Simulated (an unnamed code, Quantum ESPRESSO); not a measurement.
# Ballistic conductance of 12 atomic-chain junctions in two codes

Do pwcond's layer matching and a second code's give the same conductance at the Fermi level?

**Method.** Quantum ESPRESSO 7.5 (pw.x, pwcond.x; lead and junction from one periodic cell, ewind 4 Ry, epsproj 1e-5, nz1 7) and the unnamed code (PAW) on the same atoms. Geometries are as built. G counts both spins, in G₀ = 2e²/h = 77.48 µS.

What came out:

```tsv
junction	level of pw.x	lead channels per spin	pwcond (G₀)	unnamed code (G₀)	ratio	resistance (kΩ)
Sn chain with one atom pushed 1.0 Å aside at constant bond length	LDA, GBRV ultrasoft	3.00	2.81	2.8	1.00	4.59
Ge chain with a H atom bridging one bond	LDA, GBRV ultrasoft	3.00	2.8	2.8	1.00	4.62
Bi chain with one bond drawn out by 0.3 Å	PBEsol, PseudoDojo norm-conserving	3.00	2.76	2.76	1.00	4.67
Ge chain with one atom pushed 1.0 Å aside at constant bond length	PBE, GBRV ultrasoft	3.00	2.74	2.73	1.01	4.71
Sb chain with one bond drawn out by 0.3 Å	PBE, GBRV ultrasoft	3.00	2.73	2.74	1.00	4.72
Rh chain with a O atom bridging one bond	PBE, GBRV ultrasoft	4.00	2.67	2.62	1.02	4.84
Ru chain with one Si atom in line	PBE, GBRV ultrasoft	6.00	2.65	2.58	1.03	4.87
Si chain with one Cl atom in line	PBE, GBRV ultrasoft	3.00	2.61	2.57	1.02	4.94
Bi chain with one S atom in line	PBE, GBRV ultrasoft	3.00	2.54	2.55	1.00	5.07
Pb chain with one bond drawn out by 0.6 Å	LDA, GBRV ultrasoft	3.00	2.52	2.5	1.01	5.13
In chain with one atom pushed 1.0 Å aside at constant bond length	PBE, GBRV ultrasoft	3.00	2.51	2.48	1.01	5.14
Sb chain with one C atom in line	PBEsol, GBRV ultrasoft	3.00	2.48	2.49	1.00	5.2
```

**Answer.** The conductance spans 2.48 to 2.81 G₀. The codes agree within 5 % on 12 and within 15 % on 12 of 12 junctions; the widest gap is a ratio of 1.03 (Ru chain with one Si atom in line). By hand, for the first row: R = 12.906 kΩ / 2.81 = 4.59 kΩ.

**Limits.** Rows without a moment ran or ended unpolarised, and spin-orbit coupling is left out; chains of 4d and 5d metals may be magnetic. Leads are short and chains strain pwcond's reduced basis. Rows were grouped by the size of G.

Wall times in the study that this comes from, which may hold more runs than are used here, on shared hosts:

| program | run | level | formula | atoms | k-mesh | cutoff | hardware | runs | wall time |
| --- | --- | --- | --- | --- | --- | --- | --- | --- | --- |
| unnamed code | SCF and transmission | LDA | Sn; Pb | 10 to 11 | 1×1×4 | 420 eV | 4 threads of Arm Neoverse V2 | 2 | 30 to 35 s each |
| unnamed code | SCF and transmission | LDA | Ge10H | 11 | 1×1×4 | 420 eV | 2 threads of Arm Neoverse N1 | 1 | 2.2 min |
| unnamed code | SCF and transmission | PBEsol | Bi | 8 | 1×1×4 | 420 eV | 4 threads of Arm Neoverse V2 | 1 | 23 s |
| unnamed code | SCF and transmission | PBE | Ge; Si10Cl | 11 | 1×1×4 | 420 eV | 2 threads of Arm Neoverse V2 | 2 | 41 to 42 s each |
| unnamed code | SCF and transmission | PBE | Sb | 8 | 1×1×4 | 420 eV | 2 threads of Arm Neoverse V1 | 1 | 46 s |
| unnamed code | SCF and transmission | PBE | Rh14O; In | 11 to 15 | 1×1×4 | 420 eV | 4 threads of Arm Neoverse V2 | 2 | 50 to 67 s each |
| unnamed code | SCF and transmission | PBE | SiRu14 | 15 | 1×1×4 | 420 eV | 4 threads of Arm Neoverse V1 | 1 | 51 s |
| unnamed code | SCF and transmission | PBE | Bi8S | 9 | 1×1×4 | 420 eV | 2 threads of Arm Neoverse N1 | 1 | 1.7 min |
| unnamed code | SCF and transmission | PBEsol | Sb8C | 9 | 1×1×4 | 420 eV | 2 threads of Arm Neoverse V1 | 1 | 45 s |

Each time is that of one step. Some steps read the files of earlier runs, which need not all be listed here.

[Logs are printed without paths, hosts, clocks, repeated set-up lines and the standing remarks that a program may print on its own settings, such as how far it seeks lower states.]
